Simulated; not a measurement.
Bi2Te3 quintuple layer monolayer in a perpendicular field. The cell holds 5 atoms: 3 Te and 2 Bi. Cell: a = 4.354 Å, b = 4.354 Å, c = 25.569 Å, α = 90.0°, β = 90.0°, γ = 120.0°. Vacuum lies along c. The calculation used plane-wave DFT, PBE-D3(BJ), built-in PAW (set soft_1); PAW set soft_1 (and 1 further level or step), with cutoff 420 eV, 12×12×1 k-mesh, smearing width 0.02585 eV, 1 layers, stack Bi2Te3 quintuple layer monolayer, PAW set soft 1 in one of its runs. The gap without field is 1.06 eV and the ionisation energy, upper face is 5.38 eV. The electron affinity, upper face is 4.32 eV and the equivalent conductor thickness, atoms held is 9.96 Å. It took 4 runs, 2.9 min in all on 4 threads of Intel Xeon Platinum 8259CL at 2.50GHz (Skylake/Cascade Lake), shared host (the runs of this entry). The induced dipole equals that of a perfect conductor 9.96 Å thick, while the outer atoms lie 7.57 Å apart; an out-of-plane ε follows only once a thickness t is chosen, by 1 − 1/ε = 9.96 Å / t. The gap stays within 0.01 eV of 1.06 eV over the fields run, up to 0.1 V/Å in size. The program's warnings: xc potential rough in thin density. Semilocal functionals give gaps that are too small, and excitons are not included. Spin-orbit coupling is left out, which matters for the bands of elements this heavy.

```xyz
5
Lattice="4.3541 0.0000 0.0000 -2.1770 3.7707 0.0000 0.0000 0.0000 25.5688" Properties=species:S:1:pos:R:3
Te    0.0000    2.5138    9.0000
Bi    2.1770    1.2569   10.7376
Te    0.0000    0.0000   12.7844
Bi    0.0000    2.5138   14.8312
Te    2.1770    1.2569   16.5688
```

[Logs are printed without paths, hosts, clocks, repeated set-up lines and the standing remarks that a program may print on its own settings, such as how far it seeks lower states.]

[Hosts, paths, dates, database ids (printed as entryN), source tags and the programs' standing remarks are cut or masked in the printed files.]

[Maps of the electrostatic potential energy from the program leave out the sawtooth potential of an applied field or a dipole correction, so their vacuum need not be flat; planar profiles and work functions include it.]
